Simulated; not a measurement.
# Simulated STM of Pt(100)-(2x1)-Au surface alloy, part 3 of 4

Aim: Tersoff-Hamann images and vacuum spectra of Pt(100)-(2x1)-Au surface alloy.

Plane-wave DFT, PBE-D3(BJ), built-in PAW (the session's first sound run).

So far, work function, upper face (eV): step 2 (relaxation) 5.45; step 3 (band densities for the images) 5.48.

### Step 4. Another functional: hamiltonian.xc = "r2scan"

This step: plane-wave DFT, r2SCAN, built-in PAW; Tersoff-Hamann images, but for the change named below.

The geometry is kept and the functional is r2SCAN; other changes against the main runs: but for the change named below files, cutoff 420 → 500 and no dispersion term, which doesn't act on the electrons.

The input, input.yaml:

```yaml
crystal:
  lattice:
    - [5.5437171645, 0.0, 0.0]
    - [0.0, 2.7718585823, 0.0]
    - [0.0, 0.0, 23.18]
  atoms:
    - { symbol: Pt, position: [0.25, 0.5, 0.3666954271] }
    - { symbol: Pt, position: [0.75, 0.5, 0.3666954271] }
    - { symbol: Pt, position: [0.0, 0.0, 0.4512510785] }
    - { symbol: Pt, position: [0.5, 0.0, 0.4512510785] }
    - { symbol: Pt, position: [0.2535300533, 0.5, 0.5364123802] }
    - { symbol: Pt, position: [0.7464699467, 0.5, 0.5364123802] }
    - { symbol: Pt, position: [0.0, 0.0, 0.6189528233] }
    - { symbol: Au, position: [0.5, 0.0, 0.6300390172] }
kpoints:
  mp_grid: { grid: [12, 22, 1] }
hamiltonian:
  xc: r2scan
scf:
  occupations: { method: fermi_dirac, width: 0.05 }
  convergence: { dr2_threshold: 1.0e-09 }
  n_extra_bands: 18
efield:
  axis: 3
  dipole_correction: true
  ramp_position: 0.97
  ramp_width: 0.06
output:
  band_densities: [{ e_range: [-0.7, 0] }, { e_range: [0, 0.7] }]
  write_potential: true
  write_density: true
  volumetric_format: npy
```

Run with:

```sh
dft run input.yaml --threads 4 --pin off --max-ram 6144MiB --backend cpu --events-out ev --progress --plain --runs-dir out
```

Numbers of over 12 decimals in the logs are rounded to 6 here.

Output:

```text
[...]
Crystal: 8 atoms, lattice volume = 356.193 Å³
Basis set: ecut = 500 eV, 8987 PW (Γ), exchange–correlation on 180×96×720 points (64 copies of the dense FFT grid, shifted against one another)
Bands: 91, of which v1, the nominal top of the filled ones, is band 73 counted from 1 (72 counted from 0)
Symmetry: 4 space group operations
[...]
k-points: 84 of 264
[...]
SCF iter   1: F=—  HF=-100917.458445 eV  |F-HF|=—  |Δ(HF+E_count)|=         —  Δρ=1.13e-2  dr2=8.80e-1  dr2_τ=9.88e-2  ethr=1.77e-3  p=0.016 e·Å  D=8.16e-3 V/Å  ΔV_dip=-0.19 eV  dr2_dipole=1.15e-3  V_vac-E_F(+/−)=5.45/5.64 eV  ⟨swp⟩=8.0  Hψ=33441  notcnv=0  defer=325
[...]
SCF iter  19: F=-100917.471689 eV  HF=-100917.471689 eV  |F-HF|=1.16e-10  |Δ(HF+E_count)|=  1.75e-10  Δρ=1.26e-7  dr2=3.06e-10  dr2_τ=7.56e-12  ethr=1.00e-12  p=0.017 e·Å  D=8.78e-3 V/Å  ΔV_dip=-0.20 eV  dr2_dipole=6.99e-14  V_vac-E_F(+/−)=5.53/5.73 eV  ⟨swp⟩=6.0  Hψ=14196  notcnv=0
SCF 1 converged in 19 iterations: F = -100917.471689 eV  dr2 = 3.06e-10
[...]
SCF converged after 19 iterations
an eigenvalue changed by more than its tolerance at an iteration that met the thresholds in force, so the SCF went on 2 times, its first undamped step at iteration 16: the last check found none over its tolerance
Free energy (F): -100917.471689 eV
[...]
Internal energy: -100917.349575 eV  (E = F + TS)
E sigma→0 (E₀):  -100917.410632 eV
Entropy (-TS):   -0.122115 eV (-15.264 meV/atom)
Fermi energy:    4.069366 eV
Dipole field:    D = 0.008777 V/Å  (p = 0.017278 e·Å, saw-weighted, corrected)
Work function:   Φ+ = 5.5301 eV   Φ− = 5.7336 eV
[...]
--- Band table (eV; the first three rows and the last of 84) ---
  k-point 0: bands = [... 69 lower, 3.7119, 3.8247, 4.0477, 4.1459, 4.2366, 4.2770, 4.3486, 5.0892, ... 14 higher]
  k-point 1: bands = [... 69 lower, 3.6711, 3.6722, 3.9494, 4.0887, 4.1190, 4.2736, 4.5030, 5.3444, ... 14 higher]
  k-point 2: bands = [... 69 lower, 3.5665, 3.6137, 3.7870, 3.8943, 4.0008, 4.3231, 4.9234, 5.8472, ... 14 higher]
  k-point 83: bands = [... 69 lower, 4.0863, 4.2131, 4.2678, 6.5072, 6.9326, 6.9328, 6.9395, 7.8590, ... 14 higher]
--- Band densities, each state counted as filled ---
  window                                       electrons  max residual (eV)  cut levels
  e_range: [-0.7, 0]                            8.181818             4.8e-6           0
  e_range: [0, 0.7]                             5.015152             3.8e-4           0
```

Run time: 6 min. Hardware: 4 threads of Arm Neoverse V1, shared host; peak memory 4.1 GiB.

Numbers from this step:

- energy at zero smearing: -100917.4106 eV
- work function, upper face: 5.530 eV
- work function, lower face: 5.734 eV
- dipole along the normal: 0.01728 e·Å
- decay constant at -0.7 V: 1.315 Å⁻¹
- decay constant at +0.7 V: 1.229 Å⁻¹
- step between the vacuum levels: -0.2035 eV

Tip height over the top atom over a1 and a2. Constant current at the density 1.191e-04 e/Å^3, sample bias -0.7 V.

Ten even steps from '_' (2.92 Å) to '@' (3.10 Å):
```
****++========++**%%@@@@@@%%##**========++++**
**++++====--==++**%%@@@@@@%%##**==----====++++
++++++==----==++**##%%@@@@%%##++==------==++++
++++==--------==**##%%@@%%%%**++==------====++
======--::::--==++##%%%%%%##**==--::::----====
====--::::::::--++**##%%####++==--::::::----==
------::....::--==****####**++--::....::::----
----::........::==++********==--::......::::--
::::::..____..::--==******++==::..____....::::
::::..________..--==++**++++--::..______....::
::....________..--==++++++==--::..______....::
::....________..::==++++++==--::________....::
::....________..--==++++++==--::..______....::
::::..________..--==++**++++--::..______....::
::::::..____..::--==******++==::..____....::::
----::........::==++********==--::......::::--
------::....::--==****####**++--::....::::----
====--::::::::--++**##%%####++==--::::::----==
======--::::--==++##%%%%%%##**==--::::----====
++++==--------==**##%%@@%%%%**++==------====++
++++++==----==++**##%%@@@@%%##++==------==++++
**++++====--==++**%%@@@@@@%%##**==----====++++
****++========++**%%@@@@@@%%##**========++++**
****++========++##%%@@@@@@@@##**++======++++**
```
Columns: a1 from 0 to 0.978; rows upwards: a2 from 0 to 0.958.

Tip height over the top atom over a1 and a2. Constant current at the density 1.275e-04 e/Å^3, sample bias +0.7 V.

Values in Å, 12 rows by 16 columns, each cell a mean:
```
3.01 3.00 2.99 2.99 3.00 3.03 3.06 3.09 3.09 3.07 3.04 3.01 2.99 2.99 3.00 3.01
3.00 3.00 2.98 2.98 2.99 3.02 3.06 3.08 3.08 3.07 3.04 3.00 2.98 2.98 2.99 3.00
2.99 2.98 2.97 2.96 2.98 3.01 3.04 3.07 3.07 3.05 3.02 2.99 2.97 2.97 2.98 2.99
2.97 2.97 2.95 2.95 2.96 2.99 3.02 3.05 3.05 3.03 3.00 2.97 2.95 2.95 2.96 2.97
2.96 2.95 2.94 2.93 2.95 2.98 3.01 3.03 3.04 3.02 2.99 2.96 2.94 2.94 2.95 2.96
2.95 2.95 2.93 2.93 2.94 2.97 3.00 3.03 3.03 3.01 2.98 2.95 2.93 2.93 2.94 2.95
2.96 2.95 2.94 2.93 2.94 2.97 3.00 3.03 3.03 3.01 2.98 2.95 2.93 2.93 2.94 2.95
2.97 2.96 2.95 2.94 2.95 2.98 3.02 3.04 3.04 3.03 3.00 2.96 2.94 2.94 2.96 2.96
2.98 2.97 2.96 2.96 2.97 3.00 3.03 3.06 3.06 3.04 3.01 2.98 2.96 2.96 2.97 2.98
3.00 2.99 2.98 2.97 2.99 3.02 3.05 3.07 3.08 3.06 3.03 2.99 2.97 2.97 2.99 2.99
3.01 3.00 2.99 2.98 3.00 3.03 3.06 3.09 3.09 3.07 3.04 3.01 2.99 2.99 3.00 3.01
3.01 3.01 2.99 2.99 3.00 3.03 3.07 3.09 3.09 3.08 3.05 3.01 2.99 2.99 3.00 3.01
```
Columns: a1 from 0 to 0.978; rows upwards: a2 from 0 to 0.958.

The work function comes to 5.53 eV, +0.05 eV from the first level.

### Step 5. Another functional: hamiltonian.xc = "lda"

This step: plane-wave DFT, LDA, built-in PAW; Tersoff-Hamann images, but for the change named below.

The geometry is kept and the functional is LDA; other changes against the main runs: but for the change named below files and no dispersion term, which doesn't act on the electrons.

input.yaml, as its differences from that of step 4:

```diff
@@ -17,3 +17,3 @@
 hamiltonian:
-  xc: r2scan
+  xc: lda
 scf:
```

Output:

```text
[...]
Crystal: 8 atoms, lattice volume = 356.193 Å³
Basis set: ecut = 420 eV, 6983 PW (Γ)
Bands: 91, of which v1, the nominal top of the filled ones, is band 73 counted from 1 (72 counted from 0)
Symmetry: 4 space group operations
[...]
k-points: 84 of 264
[...]
SCF iter   1: F=—  HF=-98575.532333 eV  |F-HF|=—  |Δ(HF+E_count)|=         —  Δρ=9.44e-3  dr2=1.39e0  ethr=1.77e-3  p=0.016 e·Å  D=8.16e-3 V/Å  ΔV_dip=-0.19 eV  dr2_dipole=2.22e-2  V_vac-E_F(+/−)=5.34/5.53 eV  ⟨swp⟩=8.1  Hψ=33823  notcnv=0  defer=324
[...]
SCF iter  15: F=-98575.443705 eV  HF=-98575.443705 eV  |F-HF|=4.07e-10  |Δ(HF+E_count)|=  5.82e-10  Δρ=1.49e-7  dr2=2.83e-10  ethr=1.00e-12  p=0.014 e·Å  D=7.16e-3 V/Å  ΔV_dip=-0.17 eV  dr2_dipole=1.86e-11  V_vac-E_F(+/−)=5.88/6.04 eV  ⟨swp⟩=15.2  Hψ=28469  notcnv=0
SCF 1 converged in 15 iterations: F = -98575.443705 eV  dr2 = 2.83e-10
[...]
SCF converged after 15 iterations
Free energy (F): -98575.443705 eV
[...]
Internal energy: -98575.310534 eV  (E = F + TS)
E sigma→0 (E₀):  -98575.377120 eV
Entropy (-TS):   -0.133172 eV (-16.646 meV/atom)
Fermi energy:    3.822407 eV
Dipole field:    D = 0.007166 V/Å  (p = 0.014107 e·Å, saw-weighted, corrected)
Work function:   Φ+ = 5.8777 eV   Φ− = 6.0438 eV
[...]
--- Band table (eV; the first three rows and the last of 84) ---
  k-point 0: bands = [... 69 lower, 3.5443, 3.6049, 3.8486, 3.9020, 3.9581, 3.9801, 4.0854, 4.6704, ... 14 higher]
  k-point 1: bands = [... 69 lower, 3.4540, 3.4919, 3.7361, 3.8447, 3.9106, 4.0239, 4.1387, 4.9310, ... 14 higher]
  k-point 2: bands = [... 69 lower, 3.3596, 3.3902, 3.5336, 3.6769, 3.8199, 4.0763, 4.5510, 5.4313, ... 14 higher]
  k-point 83: bands = [... 69 lower, 3.8433, 3.9553, 4.0172, 6.0874, 6.4642, 6.4787, 6.4880, 7.3625, ... 14 higher]
--- Band densities, each state counted as filled ---
  window                                       electrons  max residual (eV)  cut levels
  e_range: [-0.7, 0]                            9.068182             3.7e-6           0
  e_range: [0, 0.7]                             5.303030             3.1e-4           0
```

Wall time 2.1 min (4 threads); peak memory 2.8 GiB; 8.2 min of CPU time.

This step gave:

| Item | Value |
| --- | --- |
| energy at zero smearing | -98575.3771 eV |
| work function, upper face | 5.878 eV |
| work function, lower face | 6.044 eV |
| dipole along the normal | 0.01411 e·Å |
| decay constant at -0.7 V | 1.339 Å⁻¹ |
| decay constant at +0.7 V | 1.253 Å⁻¹ |
| step between the vacuum levels | -0.1661 eV |

Tip height over the top atom over a1 and a2. Constant current at the density 1.334e-04 e/Å^3, sample bias -0.7 V.

Ten even steps from '0' (2.91 Å) to '9' (3.08 Å):
```
88764456899986544678
88754446799976444578
87654345789875434567
77643335688865333467
66542234677764322456
65432123567653212345
55421113456543111245
44321012455542101234
44310002345432000134
44310002345432000134
44310002345432000134
44321012455542101234
55421113456543111245
65432123567653212345
66542234677764322456
77643335688865333467
87654345789875434567
88754446799976444578
88764456899986544678
88765456899986545678
```
Columns: a1 from 0 to 0.95; rows upwards: a2 from 0 to 0.95.

Tip height over the top atom over a1 and a2. Constant current at the density 1.358e-04 e/Å^3, sample bias +0.7 V.

Values in Å, 12 rows by 16 columns, each cell a mean:
```
3.00 3.00 2.99 2.98 3.00 3.03 3.07 3.10 3.11 3.09 3.06 3.03 2.99 2.98 2.99 3.00
2.99 2.99 2.98 2.97 2.99 3.02 3.06 3.09 3.10 3.08 3.05 3.02 2.98 2.97 2.98 2.99
2.98 2.97 2.96 2.96 2.97 3.01 3.04 3.07 3.08 3.07 3.04 3.00 2.97 2.96 2.96 2.97
2.96 2.95 2.94 2.94 2.95 2.99 3.02 3.05 3.06 3.05 3.02 2.98 2.95 2.94 2.94 2.95
2.95 2.94 2.93 2.92 2.94 2.97 3.01 3.04 3.05 3.04 3.00 2.97 2.93 2.92 2.93 2.94
2.94 2.93 2.92 2.92 2.93 2.97 3.00 3.03 3.04 3.03 3.00 2.96 2.92 2.92 2.92 2.93
2.94 2.94 2.92 2.92 2.94 2.97 3.01 3.04 3.05 3.03 3.00 2.96 2.93 2.92 2.93 2.94
2.95 2.95 2.94 2.93 2.95 2.98 3.02 3.05 3.06 3.04 3.01 2.97 2.94 2.93 2.94 2.95
2.97 2.96 2.95 2.95 2.96 3.00 3.04 3.06 3.07 3.06 3.03 2.99 2.96 2.95 2.95 2.96
2.99 2.98 2.97 2.97 2.98 3.02 3.05 3.08 3.09 3.08 3.05 3.01 2.98 2.97 2.97 2.98
3.00 2.99 2.98 2.98 3.00 3.03 3.07 3.10 3.10 3.09 3.06 3.02 2.99 2.98 2.98 2.99
3.00 3.00 2.99 2.98 3.00 3.04 3.07 3.10 3.11 3.10 3.07 3.03 2.99 2.98 2.99 3.00
```
Columns: a1 from 0 to 0.95; rows upwards: a2 from 0 to 0.95.

The work function comes to 5.88 eV, +0.40 eV from the first level.

### Step 6. Varying the input

This step: plane-wave DFT, PBE-D3(BJ), built-in PAW; Tersoff-Hamann images.

A run with a changed input: it repeats the earlier run that gave the images with kpoints.mp_grid.grid from [12, 22, 1] to [3, 6, 1]; its output block differs too.

input.yaml, as its differences from that of step 5:

```diff
@@ -15,5 +15,6 @@
 kpoints:
-  mp_grid: { grid: [12, 22, 1] }
+  mp_grid: { grid: [3, 6, 1] }
 hamiltonian:
-  xc: lda
+  xc: pbe
+  dispersion: d3bj
 scf:
```

Output:

```text
[...]
Crystal: 8 atoms, lattice volume = 356.193 Å³
Basis set: ecut = 420 eV, 6983 PW (Γ)
Bands: 91, of which v1, the nominal top of the filled ones, is band 73 counted from 1 (72 counted from 0)
Symmetry: 4 space group operations
[...]
k-points: 8 of 18
[...]
SCF iter   1: F=—  HF=-100811.842733 eV  |F-HF|=—  |Δ(HF+E_count)|=         —  Δρ=9.58e-3  dr2=1.36e0  ethr=1.77e-3  p=0.016 e·Å  D=8.16e-3 V/Å  ΔV_dip=-0.19 eV  dr2_dipole=1.05e-3  V_vac-E_F(+/−)=5.03/5.22 eV  ⟨swp⟩=7.8  Hψ=3058  notcnv=0  defer=41
[...]
SCF iter  16: F=-100811.781340 eV  HF=-100811.781340 eV  |F-HF|=4.37e-11  |Δ(HF+E_count)|=  1.46e-11  Δρ=1.50e-7  dr2=2.29e-10  ethr=1.00e-12  p=0.014 e·Å  D=7.22e-3 V/Å  ΔV_dip=-0.17 eV  dr2_dipole=1.25e-12  V_vac-E_F(+/−)=5.41/5.58 eV  ⟨swp⟩=2.8  Hψ=1420  notcnv=0
SCF 1 converged in 16 iterations: F = -100811.781340 eV  dr2 = 2.29e-10
[...]
SCF converged after 16 iterations
Free energy (F): -100811.781340 eV
[...]
Internal energy: -100811.647046 eV  (E = F + TS)
E sigma→0 (E₀):  -100811.714193 eV
Entropy (-TS):   -0.134294 eV (-16.787 meV/atom)
Fermi energy:    4.248416 eV
Dipole field:    D = 0.007224 V/Å  (p = 0.014221 e·Å, saw-weighted, corrected)
Work function:   Φ+ = 5.4139 eV   Φ− = 5.5813 eV
[...]
--- Band table (eV; the first three rows and the last of 8) ---
  k-point 0: bands = [... 69 lower, 3.9657, 4.0348, 4.2750, 4.3346, 4.3793, 4.4016, 4.5061, 5.1112, ... 14 higher]
  k-point 1: bands = [... 69 lower, 3.6919, 3.7378, 4.0641, 4.1304, 4.2924, 4.5231, 5.7799, 6.4071, ... 14 higher]
  k-point 2: bands = [... 69 lower, 3.9493, 4.2150, 4.2475, 4.2834, 4.5579, 4.8568, 7.1135, 7.2788, ... 14 higher]
  k-point 7: bands = [... 69 lower, 4.2768, 4.3444, 4.5537, 6.3649, 6.5734, 6.9296, 6.9523, 7.2041, ... 14 higher]
--- Band densities, each state counted as filled ---
  window                                       electrons  max residual (eV)  cut levels
  e_range: [-0.7, 0]                            9.666667             5.5e-6           0
  e_range: [0, 0.7]                             5.555556             2.5e-4           0
```

It took 13 s on 4 threads; peak memory 0.98 GiB; 46 s of CPU time.

| quantity | this run | earlier run | difference |
| --- | --- | --- | --- |
| work function, upper face (eV) | 5.414 | 5.475 | -0.061 |
| work function, lower face (eV) | 5.581 | 5.658 | -0.077 |
| dipole along the normal (e·Å) | 0.01422 | 0.01557 | -0.0014 |
| decay constant at -0.7 V (Å⁻¹) | 1.293 | 1.288 | 0.0049 |
| corrugation at -0.7 V, setpoint from 3 Å (Å) | 0.1962 | 0.1772 | 0.019 |
| decay constant at +0.7 V (Å⁻¹) | 1.212 | 1.196 | 0.016 |
| corrugation at +0.7 V, setpoint from 3 Å (Å) | 0.2046 | 0.2066 | -0.0021 |

What moves beyond 0.01 in its unit (for the dipole 0.5 % and 5e-5 e·Å, for corrugations under 0.1 Å a tenth of their size): dipole along the normal (-0.00135 e·Å), work function, lower face (-0.0771 eV), work function, upper face (-0.0612 eV), corrugation at -0.7 V, setpoint from 3 Å (+0.019 Å) and decay constant at +0.7 V (+0.0164 Å⁻¹).

The change shows in the results, which are not taken further.

(Continued in part 4 of 4.)

[Logs are printed without paths, hosts, clocks, repeated set-up lines and the standing remarks that a program may print on its own settings, such as how far it seeks lower states.]

[Hosts, paths, dates, database ids (printed as entryN), source tags and the programs' standing remarks are cut or masked in the printed files.]
